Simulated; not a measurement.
Consider Ge3H2 (hydrogen-terminated (110) film, 3 layers).

The cell holds 10 atoms: 6 Ge and 4 H. Its edges and angles: a = 4.001 Å, b = 5.658 Å, c = 36.100 Å, α = 90.0°, β = 90.0°, γ = 90.0°. It derives from Ge. Vacuum lies along c.

```xyz
10
Lattice="4.0008 0.0000 0.0000 0.0000 5.6580 0.0000 0.0000 0.0000 36.1000" Properties=species:S:1:pos:R:3
Ge    0.0000    0.0164   16.0807
Ge    0.0000    4.2426   18.0500
Ge    2.0004    2.8299   18.0500
Ge    2.0004    1.3981   16.0807
Ge    0.0000    0.0164   20.0193
Ge    2.0004    1.3981   20.0193
H     0.0000    4.7723   14.8189
H     2.0004    2.3002   14.8189
H     0.0000    4.7723   21.2811
H     2.0004    2.3002   21.2811
```

The structure was relaxed with PBEsol (ions only). The runs that relaxed it are not among those shown.

Gaps computed with an electronic-structure code without a self-energy: PBEsol 1.14 eV, PBEsol+SOC 1.14 eV and HSE06 1.90 eV.

**Question.** What gap should G0W0 on PBEsol give (4×4×1 mesh, 1205 empty bands, screening to 75 eV, PAW set soft_1 files)?

About 2.21 eV: on its mesh the run moves the gap from 1.13 eV by +1.07 eV. Among the scalar-relativistic levels given, HSE06 is nearest (−0.31 eV). Bands and cutoff are finite, so the gap is not at the basis limit. The miss can reach some tenths of an eV and take either sign; the mesh is an error of its own. In a film the band edges may be surface states, so its gap need not approach the bulk's. At these cutoffs the gaps of films stand short of the band limit, often by tenths of an eV, while the trend with thickness is less touched. In a film the band edges may be surface states, so its gap need not approach the bulk's. At these cutoffs the gaps of films stand short of the band limit, often by tenths of an eV, while the trend with thickness is less touched. The mesh in the plane is coarse for a sheet; gap and any exciton binding can still move on denser ones. The many-body steps are scalar-relativistic: spin-orbit coupling is not in them.

Measured cost of this study's runs, whether or not they are used above (Ge3H2, 10 atoms, cutoff 420 eV), all on 1 × NVIDIA H100 80GB HBM3 (shared by up to 6 runs) with 3 threads of AMD EPYC 7R13 (Zen 3), shared host:

| run | level | k-mesh | empty bands | screening cutoff | frequencies | wall time |
| --- | --- | --- | --- | --- | --- | --- |
| SCF and bands | PBEsol | 6×4×1 | – | – | – | 20 s |
| G0W0 | PBEsol | 4×4×1 | 1205 | 75 eV | contour deformation | 97 s |
| SCF and bands | HSE06 | 6×4×1 | – | – | – | 61 s |
| SCF and bands | PBEsol, spin-orbit | 6×4×1 | – | – | – | 14 s |

[Paths, hosts, dates, memory and timing lines, banners, echoed tables and standing remarks are left out of the program output.]

[Logs are printed without paths, hosts, clocks, repeated set-up lines and the standing remarks that a program may print on its own settings, such as how far it seeks lower states.]

[Runs of the session that timed out or met a known fault of the program may be left out.]

[Cells called generated may have been cut or substituted from an entry of the Crystallography Open Database or the Materials Project.]

[Hosts, paths, dates, database ids (printed as entryN), source tags and the programs' standing remarks are cut or masked in the printed files.]
